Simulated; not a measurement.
## KVSe3 (model cell, started as cubic perovskite with V in the octahedra): following an unstable mode

Aim: this structure of KVSe3 (model cell, started as cubic perovskite with V in the octahedra) is to be tested for unstable modes, and one is followed downhill.

Method: DFT PBEsol, scalar-relativistic, plane waves, PAW; PAW set soft_1.

The structure was built from a prototype and need not be the compound's stable phase.

### Step 1. The starting structure

It takes space group Pm-3m (No. 221, cubic). The conventional cell has a = 4.859 Å, b = 4.859 Å, c = 4.859 Å, α = 90.00°, β = 90.00°, γ = 90.00°. Nearest to K lie 12 Se at 3.44 Å. Nearest to V lie 6 Se at 2.43 Å. Se has 2 V at 2.43 Å and 4 K at 3.44 Å nearest. Farther neighbours and most contacts between anions are not listed.

### Step 2. Response at finite wavevector

The cell comes from relaxations at this level that are not shown. Stability and thermal properties need the whole zone. Linear response on a 2×2×2 q mesh gives force constants as far as a supercell of that size would.

File input.yaml:

```yaml
crystal:
  lattice:
    - [4.8592117424, 0.0, 0.0]
    - [0.0, 4.8592117424, 0.0]
    - [0.0, 0.0, 4.8592117424]
  atoms:
    - { symbol: K, position: [0.0, 0.0, 0.0] }
    - { symbol: V, position: [0.5, 0.5, 0.5] }
    - { symbol: Se, position: [0.5, 0.5, 0.0] }
    - { symbol: Se, position: [0.5, 0.0, 0.5] }
    - { symbol: Se, position: [0.0, 0.5, 0.5] }
kpoints:
  mp_grid: { grid: [8, 8, 8] }
hamiltonian:
  xc: pbesol
  pseudopotentials: { kind: paw, paw: { folder: soft_1 }, xc_functional: pbe }
scf:
  occupations: { method: methfessel_paxton, width: 0.2 }
output:
  eigenvalues: true
phonons:
  method: dfpt
  qmesh: [2, 2, 2]
  temperatures: { t_max: 1000, t_step: 50 }
  qpath:
    path:
      - [[0.0, 0.0, 0.0], [0.0, 0.5, 0.0], [0.5, 0.5, 0.0], [0.0, 0.0, 0.0], [0.5, 0.5, 0.5], [0.0, 0.5, 0.0]]
      - [[0.5, 0.5, 0.5], [0.5, 0.5, 0.0]]
    npoints: 10
```

Run with:

```bash
$ dft run input.yaml --threads 8 --pin off --max-ram 16384MiB --backend cpu --events-out ev --progress --plain --runs-dir out
```

Numbers of over 12 decimals in the logs are rounded to 6 here.

Output:

```text
Engine: dft, aarch64-unknown-linux-gnu
Pseudopotentials: kind: paw
Pseudopotential: K, paw, valence charge 9, recommended cutoff 420 eV (normal), soft_1/K.paw
Pseudopotential: V, paw, valence charge 13, recommended cutoff 420 eV (normal), soft_1/V.paw
Pseudopotential: Se, paw, valence charge 16, recommended cutoff 420 eV (normal), soft_1/Se.paw
Functional definition: PBEsol
  exchange = pbesol_x
  correlation = pbesol_c
Crystal: 5 atoms, lattice volume = 114.735 Å³
Basis set: ecut = 420 eV, 2205 PW (Γ), exchange–correlation on 72×72×72 points (8 copies of the dense FFT grid, shifted against one another)
Bands: 42, of which v1, the nominal top of the filled ones, is band 35 counted from 1 (34 counted from 0)
Symmetry: 48 space group operations
k-points: 35 of 512
Non-local potential: K, projectors of the file, l = 0: 3, l = 1: 2, l = 2: 2
Non-local potential: V, projectors of the file, l = 0: 3, l = 1: 2, l = 2: 3, l = 3: 1
Non-local potential: Se, projectors of the file, l = 0: 2, l = 1: 2, l = 2: 3, l = 3: 1
PAW form: soft (Blöchl's): semilocal exchange-correlation on the pseudo side does not see the compensation charge
PAW frozen core: K, regenerated for the run's functional, and the local potential with it (the file was generated under x = pbe(κ = 0.804, μ = 0.219515), c = pbe(β = 0.066725))
PAW frozen core: V, regenerated for the run's functional, and the local potential with it (the file was generated under x = pbe(κ = 0.804, μ = 0.219515), c = pbe(β = 0.066725))
PAW frozen core: Se, regenerated for the run's functional, and the local potential with it (the file was generated under x = pbe(κ = 0.804, μ = 0.219515), c = pbe(β = 0.066725))
PAW one-centre angular grid: K, 110 points (default); XC on 64 Gauss nodes
PAW one-centre angular grid: V, 590 points (default); XC on 64 Gauss nodes
PAW one-centre angular grid: Se, 590 points (default); XC on 64 Gauss nodes
Initial density: superposition of atomic densities (chi_scale 0.1, normalization cell, long waves kept (reshape's long-wave potential 0.00 eV rms))
Initial wavefunctions: pseudopotential atomic-orbital guess
Functional: x = pbesol(κ = 0.804, μ = 0.123457), c = pbesol(β = 0.046)
SCF iter   1: F=—  HF=-20681.448303 eV  |F-HF|=—  |Δ(HF+E_count)|=         —  Δρ=1.99e-1  dr2=7.56e1  ethr=3.10e-3  ⟨swp⟩=7.3  Hψ=5475  notcnv=0
preconditioner: auto → Kerker (q_TF=auto, 2.513 Å⁻¹)  [metal: Δε(μ)=0.037 eV  Ē_g=9.270 eV  σ=0.200 eV  W_gap=0.16  n_scr=26 (ndim 8)  ℏωp=19.0 eV  f_vac=0.002  D(μ)=9.28/eV (n_scr^D=92)]
SCF iter   2: F=—  HF=-20678.177254 eV  |F-HF|=—  |Δ(HF+E_count)|=    3.27e0  S|Δr|=    0.00e0  Δρ=7.91e-2  dr2=1.34e1  ethr=3.10e-3  ⟨swp⟩=2.5  Hψ=2460  notcnv=0  defer=11
SCF iter   3: F=—  HF=-20677.105980 eV  |F-HF|=—  |Δ(HF+E_count)|=    1.07e0  S|Δr|=    0.00e0  Δρ=2.23e-2  dr2=1.05e0  ethr=3.10e-3  ⟨swp⟩=2.7  Hψ=2242  notcnv=0  defer=11
SCF iter   4: F=—  HF=-20677.019063 eV  |F-HF|=—  |Δ(HF+E_count)|=   8.69e-2  S|Δr|=    0.00e0  Δρ=3.79e-3  dr2=2.64e-2  ethr=1.50e-3  ⟨swp⟩=2.3  Hψ=1861  notcnv=0
SCF iter   5: F=—  HF=-20677.014710 eV  |F-HF|=—  |Δ(HF+E_count)|=   4.35e-3  S|Δr|=    0.00e0  Δρ=1.40e-3  dr2=5.30e-3  ethr=3.77e-5  ⟨swp⟩=2.1  Hψ=1949  notcnv=0
SCF iter   6: F=—  HF=-20677.014198 eV  |F-HF|=—  |Δ(HF+E_count)|=   5.12e-4  S|Δr|=    0.00e0  Δρ=6.49e-4  dr2=1.04e-3  ethr=7.57e-6  ⟨swp⟩=2.0  Hψ=2626  notcnv=0
SCF iter   7: F=—  HF=-20677.013876 eV  |F-HF|=—  |Δ(HF+E_count)|=   3.22e-4  S|Δr|=    0.00e0  Δρ=4.22e-4  dr2=4.02e-4  ethr=1.48e-6  ⟨swp⟩=2.7  Hψ=2391  notcnv=0
SCF iter   8: F=—  HF=-20677.013864 eV  |F-HF|=—  |Δ(HF+E_count)|=   1.19e-5  S|Δr|=    0.00e0  Δρ=1.72e-4  dr2=6.80e-5  ethr=5.75e-7  ⟨swp⟩=1.0  Hψ=1470  notcnv=0
SCF iter   9: F=—  HF=-20677.013859 eV  |F-HF|=—  |Δ(HF+E_count)|=   4.72e-6  S|Δr|=    0.00e0  Δρ=2.28e-5  dr2=1.16e-6  ethr=9.71e-8  ⟨swp⟩=1.7  Hψ=1568  notcnv=0
SCF iter  10: F=—  HF=-20677.013862 eV  |F-HF|=—  |Δ(HF+E_count)|=   3.40e-6  S|Δr|=    0.00e0  Δρ=1.03e-5  dr2=1.95e-7  ethr=1.66e-9  ⟨swp⟩=2.0  Hψ=1927  notcnv=0
[...]
SCF iter  13: F=—  HF=-20677.013862 eV  |F-HF|=—  |Δ(HF+E_count)|=  2.62e-10  S|Δr|=    0.00e0  Δρ=1.54e-7  dr2=2.71e-11  ethr=1.00e-12  ⟨swp⟩=2.0  Hψ=2630  notcnv=0
SCF iter  14: F=-20677.013862 eV  HF=-20677.013862 eV  |F-HF|=3.64e-12  |Δ(HF+E_count)|=  7.28e-12  S|Δr|=    0.00e0  Δρ=2.86e-8  dr2=1.27e-12  ethr=1.00e-12  ⟨swp⟩=6.2  Hψ=6769  notcnv=0
SCF 1 converged in 14 iterations: F = -20677.013862 eV  dr2 = 1.27e-12
  greatest PAW one-centre occupation: 1.000 electrons in one spin orbital (limit 2), on the Se atom at site 4 (counted from 0), in its partial waves of l = 2
Initial density: read from a saved state, or passed on in memory by an earlier SCF of this step, an earlier step, the calling program or the single point that the run made first
iter 1 solved again at ethr=2.09e-7 eV; its pass at ethr=3.10e-3 eV (dr2=1.46e-4 eV) is discarded
SCF iter   1: F=—  HF=-20677.013860 eV  |F-HF|=—  |Δ(HF+E_count)|=         —  Δρ=7.36e-7  dr2=7.92e-10  ethr=2.09e-7  ⟨swp⟩=3.0  Hψ=8511  notcnv=0
eigensolver tolerance schedule: the retry pair's looser diagonalisation over-reported the residual by 184289.05 of it (diagonalisation noise at an unbounded share of the residual, at the tolerance the schedule requests for it); recorded, not acted on — ethr = c·dr2/N_el stays at c = 1.0e-1
preconditioner: auto → LDOS  [metal: Δε(μ)=0.086 eV  Ē_g=9.299 eV  σ=0.200 eV  W_gap=0.35  n_scr=26 (ndim 8)  ℏωp=19.0 eV  f_vac=0.028  D(μ)=3.08/eV (n_scr^D=18)  β→1.0]
SCF iter   2: F=—  HF=-20677.013862 eV  |F-HF|=—  |Δ(HF+E_count)|=   2.46e-6  S|Δr|=    0.00e0  Δρ=8.75e-7  dr2=1.00e-9  ethr=1.13e-12  ⟨swp⟩=3.2  Hψ=4016  notcnv=0
SCF iter   3: F=—  HF=-20677.013862 eV  |F-HF|=—  |Δ(HF+E_count)|=  3.06e-10  S|Δr|=    0.00e0  Δρ=4.62e-7  dr2=3.74e-10  ethr=1.13e-12  ⟨swp⟩=2.0  Hψ=2120  notcnv=0
SCF iter   4: F=—  HF=-20677.013862 eV  |F-HF|=—  |Δ(HF+E_count)|=  2.18e-11  S|Δr|=    0.00e0  Δρ=3.26e-7  dr2=1.60e-10  ethr=1.00e-12  ⟨swp⟩=1.0  Hψ=1470  notcnv=0
SCF iter   5: F=—  HF=-20677.013862 eV  |F-HF|=—  |Δ(HF+E_count)|=  3.27e-11  S|Δr|=    0.00e0  Δρ=1.75e-7  dr2=4.45e-11  ethr=1.00e-12  ⟨swp⟩=1.0  Hψ=1470  notcnv=0
SCF iter   6: F=—  HF=-20677.013862 eV  |F-HF|=—  |Δ(HF+E_count)|=  7.28e-12  S|Δr|=    0.00e0  Δρ=1.04e-7  dr2=1.53e-11  ethr=1.00e-12  ⟨swp⟩=1.0  Hψ=1470  notcnv=0
SCF iter   7: F=-20677.013862 eV  HF=-20677.013862 eV  |F-HF|=0.00e0  |Δ(HF+E_count)|=  3.64e-12  S|Δr|=    0.00e0  Δρ=5.08e-8  dr2=3.90e-12  ethr=1.00e-12  ⟨swp⟩=2.5  Hψ=3076  notcnv=0
SCF 2 converged in 7 iterations: F = -20677.013862 eV  dr2 = 3.90e-12
  greatest PAW one-centre occupation: 1.000 electrons in one spin orbital (limit 2), on the Se atom at site 3 (counted from 0), in its partial waves of l = 2
phonons: the bands overlap, so this run is a metal and interpolates without the dipole-dipole term. If the crystal is really an insulator or semiconductor, its LO-TO splitting is missing
NSCF: frozen V_eff on 35 k-points
WARN: eigensolver did not converge (k=9): 1 band(s) unlocked after 20 sweeps at ethr=1.05e-12 eV (storage-precision floor; scheduled 1.00e-12 eV) (lowest unlocked band 41, counted from 0; max residual 1.69e-4 eV among the unlocked bands, 1.69e-4 eV over every band; other slots of this pass that fall short are told together in one closing line; warning suppressed until the next SCF loop or pass starts)
WARN: eigensolver did not converge in 10 slots of this pass, the one above among them; of largest residual over every band (k=12): 1 band(s) unlocked (lowest unlocked band 41, counted from 0; max residual 6.52e-4 eV among the unlocked bands, 6.52e-4 eV over every band); of lowest unlocked band (k=9): band 41
NSCF: frozen V_eff on 125 k-points
DFPT response loops at q = (0, 0, 0) (fractional): preconditioner auto → Kerker (q_TF=auto, 2.513 Å⁻¹) (partly filled bands, converged f_vac=0.028); β = 1.00, the filter's whole step (`scf.mixing.beta` (0.50) is not read by the response loops under this deck's `scf.mixing.preconditioner`; to damp them name `kerker` or `kerker_dos`, under which they read `scf.mixing.beta`, and type it under 1.00, their step now; both keys bind the ground state too); Broyden in place of MSR1
NSCF: frozen V_eff on 250 k-points
DFPT response loops at q = (0, 0, -0.5) (fractional): mixed as the last ones told, above
NSCF: frozen V_eff on 250 k-points
DFPT response loops at q = (0, -0.5, -0.5) (fractional): mixed as the last ones told, above
NSCF: frozen V_eff on 250 k-points
DFPT response loops at q = (-0.5, -0.5, -0.5) (fractional): mixed as the last ones told, above
SCF converged after 14 iterations
Stability not checked: this state was not tested for a lower state beside it, because cold or Methfessel-Paxton smearing, or corrected tetrahedra, fill the levels in a way that the test cannot read (fill_not_monotonic; see scf.lower_state_search)
Free energy (F): -20677.013862 eV
Harris-Foulkes:  -20677.013862 eV  (|F-HF|=3.64e-12)
Internal energy: -20677.022411 eV  (E = F + TS)
E sigma→0 (E₀):  -20677.015999 eV
Entropy (-TS):   0.008548 eV (1.710 meV/atom)
Fermi energy:    8.381485 eV
--- Per-component energies (eV) ---
  E_band       = -1468.836024
  E_kinetic    = 884.113794
  E_local      = -10347.039589  (includes V_loc(G=0)·N_el)
  E_nonlocal   = -962.272521
  E_hartree    = 5173.561292
  E_xc         = -502.038245
  E_vxc        = -580.779797  (∫ρ·V_xc dr)
  E_paw        = -8120.068435  (= ΣΔE_a)
  E_vpaw       = -809.980430  (= ΣTr[D̂ρ^β])
  E_aug_tail   = 0.000047  (compensation charges beyond the density's cutoff)
  E_ewald      = -6806.561674
  E_core_change = 3.282920  (= ΣΔE_core)
  E_smearing   = 0.008548  (= −TS)
  E_closure    = 0.000000  (closes the sum)
  Σ components = -20677.013862   (vs F -20677.013862, Δ=0.00e0)
--- Band table (eV; the first three rows and the last of 35) ---
  k-point 0: bands = [... 31 lower, 7.2256, 7.4402, 7.4402, 7.4402, 8.2429, 8.2429, 8.2429, 8.6186, ... 3 higher]
  k-point 1: bands = [... 31 lower, 7.0921, 7.4459, 7.5086, 7.7292, 7.7292, 8.4246, 8.4246, 8.6263, ... 3 higher]
  k-point 2: bands = [... 31 lower, 6.6228, 6.8090, 7.4595, 7.8063, 7.8063, 8.6389, 8.8347, 8.8347, ... 3 higher]
  k-point 34: bands = [... 31 lower, 4.5019, 8.8920, 8.8920, 8.8920, 9.1406, 9.1406, 9.1406, 12.0065, ... 3 higher]
--- Phonons (Γ-DFPT): 4 representative perturbations + reference (Σ response iterations 12) ---
  ASR residual: 4.698e-5 → 0.000e0 eV/Å²; symmetrization residual: 3.863e-6 eV/Å²
  ASR residual per site (eV/Å²): 2.49e-6 9.00e-6 4.70e-5 4.70e-5 4.70e-5
  Γ frequencies (cm⁻¹): -105.65 -105.65 -105.65 0.00 0.00 0.00 64.10 64.10 64.10 107.20 107.20 107.20 210.76 210.76 210.76
--- Phonons (arbitrary-q DFPT): 4 irreducible q on the 2×2×2 mesh ---
  q = [0.0000, 0.0000, 0.0000] (star 1, of the zone-centre solve; hermiticity 8.57e-7, symmetrization 9.06e-12): -105.65 -105.65 -105.65 -0.00 -0.00 0.00 64.10 64.10 64.10 107.20 107.20 107.20 210.76 210.76 210.76
  q = [0.0000, 0.0000, -0.5000] (star 3, 9 solved perturbations in 975 linear systems a pass and spin channel, the states on 125 of 512 k-point pairs; hermiticity 3.15e-7, symmetrization 3.22e-12): -100.32 -100.32 47.80 47.80 75.42 75.47 79.16 79.16 102.11 117.34 117.34 147.21 201.72 201.72 211.51
  q = [0.0000, -0.5000, -0.5000] (star 3, 9 solved perturbations in 975 linear systems a pass and spin channel, the states on 125 of 512 k-point pairs; hermiticity 1.29e-6, symmetrization 2.50e-12): -99.23 40.30 62.02 62.02 82.49 97.86 98.02 98.02 100.00 100.00 136.16 148.11 148.11 190.82 234.74
  q = [-0.5000, -0.5000, -0.5000] (star 1, 4 solved perturbations in 350 linear systems a pass and spin channel, the states on 125 of 512 k-point pairs; hermiticity 1.35e-6, symmetrization 2.63e-11): -80.47 -80.47 40.38 40.38 40.38 87.77 87.77 87.77 126.30 126.30 126.30 146.69 146.69 146.69 256.40
  sum rule: each row above includes the acoustic sum rule's correction from the zone centre's row sums; it moved no ω² by more than (0.40 cm⁻¹)²
  mesh force constants: q→R imaginary residual 2.79e-18; ASR residual 4.698e-5 → 0.000e0 eV/Å²; symmetrization residual 8.882e-15 eV/Å²
  interpolated dispersion: 62 rows × 15 modes
  density of states and harmonic sums: on the 14×14×14 q-mesh, interpolated from the force constants of a 2×2×2 supercell (no non-analytic term)
  largest difference from the sums on the solved wave vectors: F 1.67e-1 eV, S 2.07e-4 and C_V 5.36e-5 eV/K
  zero-point energy: 0.090890 eV/cell   skipped modes (ω ≤ 0): 211, of them read as no rigid motion or as one in doubt: 208 (1.657e0 modes/cell left out, lowest -105.65 cm⁻¹)   left out of the sums: 1.11e-1 of the cell's modes: C_V's classical limit lies that fraction below 3 k_B per atom; for a crystal, a wire or a layer, F and S can be off by more, and a phonons.interpolated_qmesh denser along its periods is the remedy for the sampling
```

The job ended after 3.4 min (8 threads of Arm Neoverse V2, shared host; peak memory 1.9 GiB; 26 min of CPU time).

Reading the cycles: dr2 is the Hartree energy of the density residual (eV), the measure of convergence; HF is the Harris–Foulkes estimate of the energy, which meets the free energy F at convergence.

This step gave:

```
volume per atom                                         : 22.95 Å³
gap on the k-mesh                                       : 0 eV
sum-rule residual before enforcement                    : 4.70e-5 eV/Å²
lowest frequency on the path                            : -105.6 cm⁻¹
point group                                             : m-3m
highest frequency on the path or at a solved wavevector : 256.4 cm⁻¹
highest optical mode at the zone centre (no LO-TO term) : 210.8 cm⁻¹
lowest optical zone-centre mode                         : -105.7 cm⁻¹
lowest mode on the q mesh (acoustic modes at Γ apart)   : -105.7 cm⁻¹
```

Frequencies (cm⁻¹) solved at each irreducible wavevector; negative means imaginary. Frequencies by wavevector, by row:

| q in reciprocal lattice units | star | mode 1 | mode 2 | mode 3 | mode 4 | mode 13 | mode 14 | mode 15 |
| --- | --- | --- | --- | --- | --- | --- | --- | --- |
| 0 0 0 | 1 | -105.7 | -105.7 | -105.7 | 0 | 210.8 | 210.8 | 210.8 |
| 0 0 -0.5 | 3 | -100.3 | -100.3 | 47.8 | 47.8 | 201.7 | 201.7 | 211.5 |
| 0 -0.5 -0.5 | 3 | -99.2 | 40.3 | 62 | 62 | 148.1 | 190.8 | 234.7 |
| -0.5 -0.5 -0.5 | 1 | -80.5 | -80.5 | 40.4 | 40.4 | 146.7 | 146.7 | 256.4 |

Interpolated from a 2×2×2 q mesh. Phonon branches along the path, in cm⁻¹:

```csv
point,branch 1,branch 2,branch 3,branch 4,branch 12,branch 13,branch 14,branch 15
Γ,-106,-106,-106,0,107,211,211,211
halfway,-102,-102,-28,32,110,207,207,212
X,-100,-100,48,48,147,202,202,212
halfway,-99,30,48,50,148,156,197,231
M,-99,40,62,62,148,148,191,235
halfway,-99,-23,27,48,116,180,203,227
Γ,-106,-106,-106,0,107,211,211,211
halfway,19,19,35,35,119,171,171,242
R,-80,-80,40,40,147,147,147,256
halfway,-24,-1,43,50,141,145,157,248
X,-100,-100,48,48,147,202,202,212
jump to R,-80,-80,40,40,147,147,147,256
halfway,-48,13,40,53,142,144,144,252
M,-99,40,62,62,148,148,191,235
```

Symmetry leaves 4 wavevectors to solve. The lowest mode among them, the acoustic zeros apart, lies at Γ and is imaginary, 105.7i cm⁻¹, so the energy falls along it.

### Step 3. The mode frozen in, largest atomic shift 0 Å

The mode followed lies at q = (0, 0, -0.5) with frequency 100.3i cm⁻¹ and is 2-fold degenerate, one of the unstable modes though not the softest. At small amplitude the distorted cell has space group no. 63 by a symmetry search on the positions. The undistorted cell that holds it gives the zero of energy on the same k mesh.

System of this step: KVSe3 (model cell, started as cubic perovskite with V in the octahedra). The structure is cubic, space group Pm-3m (No. 221). Conventional cell: a = 4.859 Å, b = 4.859 Å, c = 4.859 Å, α = 90.00°, β = 90.00°, γ = 90.00°. Nearest to K lie 12 Se at 3.44 Å. Nearest to V lie 6 Se at 2.43 Å. Nearest to Se lie 2 V at 2.43 Å and 4 K at 3.44 Å. Nearest to Se lie 2 V at 2.43 Å and 4 K at 3.44 Å. Farther neighbours and most contacts between anions are not listed.

File input.yaml:

```yaml
crystal:
  lattice:
    - [4.8592117424, 0.0, 0.0]
    - [0.0, 4.8592117424, 0.0]
    - [0.0, 0.0, 9.7184234848]
  atoms:
    - { symbol: K, position: [0.0, 0.0, 0.0] }
    - { symbol: K, position: [0.0, 0.0, 0.5] }
    - { symbol: V, position: [0.5, 0.5, 0.25] }
    - { symbol: V, position: [0.5, 0.5, 0.75] }
    - { symbol: Se, position: [0.5, 0.5, 0.0] }
    - { symbol: Se, position: [0.5, 0.5, 0.5] }
    - { symbol: Se, position: [0.5, 0.0, 0.25] }
    - { symbol: Se, position: [0.5, 0.0, 0.75] }
    - { symbol: Se, position: [0.0, 0.5, 0.25] }
    - { symbol: Se, position: [0.0, 0.5, 0.75] }
kpoints:
  mp_grid: { grid: [8, 8, 4] }
hamiltonian:
  xc: pbesol
  pseudopotentials: { kind: paw, paw: { folder: soft_1 }, xc_functional: pbe }
scf:
  occupations: { method: methfessel_paxton, width: 0.2 }
output:
  forces: true
  stress: true
  eigenvalues: true
```

Output:

```text
[...]
Crystal: 10 atoms, lattice volume = 229.471 Å³
Basis set: ecut = 420 eV, 4445 PW (Γ), exchange–correlation on 72×72×144 points (8 copies of the dense FFT grid, shifted against one another)
Bands: 84, of which v1, the nominal top of the filled ones, is band 70 counted from 1 (69 counted from 0)
Symmetry: 32 space group operations
[...]
k-points: 45 of 256
[...]
k-point 0: bands = [... 66 lower, 7.4403, 7.4403, 7.4790, 7.7933, 7.7933, 8.2430, 8.2430, 8.2430, ... 10 higher]
  k-point 1: bands = [... 66 lower, 7.4733, 7.5086, 7.7293, 7.7293, 7.8006, 7.8006, 8.4247, 8.4247, ... 10 higher]
  k-point 2: bands = [... 66 lower, 7.4596, 7.4596, 7.8064, 7.8064, 7.8064, 7.8064, 8.6390, 8.6390, ... 10 higher]
  k-point 44: bands = [... 66 lower, 7.7866, 7.7866, 8.8507, 8.8507, 9.0724, 9.0724, 9.1566, 9.1566, ... 10 higher]
[key lines of the parts left out:]
SCF converged after 11 iterations
Free energy (F): -41354.027725 eV
Fermi energy:    8.381536 eV
P = ⅓ Tr σ = 0.0009 GPa (0.009 kbar)
```

Wall time 6.7 s (8 threads); peak memory 1.4 GiB.

Numbers from this step:

```
pressure                         : 8.63e-4 GPa
energy from the undistorted cell : 0 meV/atom
```

The run ends at a pressure of 0.00 GPa.

(Continued in part 2 of 3.)

[Logs are printed without paths, hosts, clocks, repeated set-up lines and the standing remarks that a program may print on its own settings, such as how far it seeks lower states.]

[Hosts, paths, dates, database ids (printed as entryN), source tags and the programs' standing remarks are cut or masked in the printed files.]
